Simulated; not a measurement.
# Calculated records

```yaml
crystal:
  lattice:
    - [-2.1725, 2.2315, 7.398]
    - [2.1725, -2.2315, 7.398]
    - [2.1725, 2.2315, -7.398]
  atoms:
    - { symbol: La, position: [0.122, 0.622, 0.5] }
    - { symbol: La, position: [0.3775, 0.3775, 0.0] }
    - { symbol: Ge, position: [0.9601, 0.9601, 0.0] }
    - { symbol: Ti, position: [0.5403, 0.0403, 0.5] }
    - { symbol: Ti, position: [0.79, 0.79, 0.0] }
    - { symbol: Al, position: [0.7075, 0.2075, 0.5] }
kpoints:
  mp_grid: { grid: [9, 9, 9] }
scf:
  occupations: { method: fermi_dirac, width: 0.05 }
hamiltonian:
  xc: r2scan
  pseudopotentials: { kind: paw, paw: { folder: soft_1 } }
relax:
  f_tol: 0.015
  max_steps: 70
  cell: {}
output:
  forces: true
  stress: true
# title: A hypothetical structure for La2Ti2AlGe
# method: DFT, r2SCAN, plane-wave PAW, files of the set soft_1, scalar-relativistic, no spin, cell and ions relaxed at zero pressure; PAW set soft_1
# program: unnamed code
# settings: cutoff 500 eV, 9×9×9 k-mesh, Fermi-Dirac occupations, smearing width 0.05 eV, PAW set soft 1
# cost: 1 run, 3.8 min in all on 4 threads of Arm Neoverse V2, shared host (the runs of this entry)
# notes: Spin-orbit coupling is left out, which can matter for elements this heavy. The runs have no spin, and magnetism wasn’t tested.
# space group, relaxed: Imm2
# conventional cell: a = 4.194, b = 4.593, c = 15.905 Å; α = 90.0°, β = 90.0°, γ = 90.0°
# volume per atom: 25.53 Å³ (guess 23.91)
```

[Logs are printed without paths, hosts, clocks, repeated set-up lines and the standing remarks that a program may print on its own settings, such as how far it seeks lower states.]

[Hosts, paths, dates, database ids (printed as entryN), source tags and the programs' standing remarks are cut or masked in the printed files.]
